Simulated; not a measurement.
# 1T-HfS2 monolayer: dipole of the cell against applied field, fitted and tested on a withheld row

System: 1T-HfS2 monolayer, 2 S and 1 Hf in the cell. Cell as run: a = 3.456, b = 3.456, c = 20.986 Å, angles 90.0, 90.0, 120.0°, 3 atoms. From the study “1T-HfS2 monolayer in a perpendicular field”.

Method: plane-wave DFT, RPBE-D3(BJ), built-in PAW; response to a field along the normal, atoms held. Semilocal functionals give gaps that are too small, and excitons are not included. The field series itself is without spin-orbit coupling. RPBE with D3(BJ) overbinds, and the relaxed cell is some per cent too small.

Computed values, one withheld:

| applied field (V/Å) | dipole of the cell (e·Å) |
| --- | --- |
| -0.25 | -0.0693 |
| -0.03 | -0.0083 |
| 0 | 0.0000 |
| 0.03 | 0.0083 |
| 0.15 | ? |
| 0.25 | 0.0693 |

**Question.** Choose a law, fit it, and give the withheld dipole of the cell (applied field = 0.15 V/Å).

**Law.** In a weak field the induced dipole is proportional to the field, so the points should lie on a straight line whose intercept is the permanent dipole. In symbols, p = c0 + c1 F, with dipole of the cell in e·Å.

**Fit.** Least squares on 5 rows: the means are 0 for F and 0 for the value; the sums about the means are Sxx = 0.1268 and Sxy = 0.035148. So c1 = Sxy/Sxx = 0.277192 and c0 = 0 − c1 × 0 = 0.

| applied field (V/Å) | computed | fit | computed − fit |
| --- | --- | --- | --- |
| -0.25 | -0.0693 | -0.06930 | 0.00000 |
| -0.03 | -0.0083 | -0.00832 | 0.00002 |
| 0 | 0.0000 | 0.00000 | 0.00000 |
| 0.03 | 0.0083 | 0.00832 | -0.00002 |
| 0.25 | 0.0693 | 0.06930 | 0.00000 |

The slope, 0.277 e Å²/V, is the response of the cell; times 14.40 eV Å it is a polarisability volume α of 3.99 Å³. Over the cell's area of 10.35 Å², 4πα/A = 4.85 Å, which in a slab model is d (1 − 1/ε).

**Prediction.** At applied field = 0.15 V/Å the law predicts 0.04158 e·Å. The computed value is 0.0416 e·Å, within one unit of its last digit of the prediction. The row lies between fitted rows, so this is an interpolation. The miss is of the size of the rounding of the printed values.

Measured cost of this study's runs, whether or not they are used above (RPBE-D3(BJ), HfS2, 3 atoms, k-mesh 18×18×1, cutoff 420 eV), all on 2 threads of Arm Neoverse N1, shared host:

| run | runs | wall time |
| --- | --- | --- |
| SCF, bands and DOS | 2 | 49 to 68 s each |
| SCF and bands | 4 | 39 to 50 s each |

[Hosts, paths, dates, database ids (printed as entryN), source tags and the programs' standing remarks are cut or masked in the printed files.]

[Maps of the electrostatic potential energy from the program leave out the sawtooth potential of an applied field or a dipole correction, so their vacuum need not be flat; planar profiles and work functions include it.]
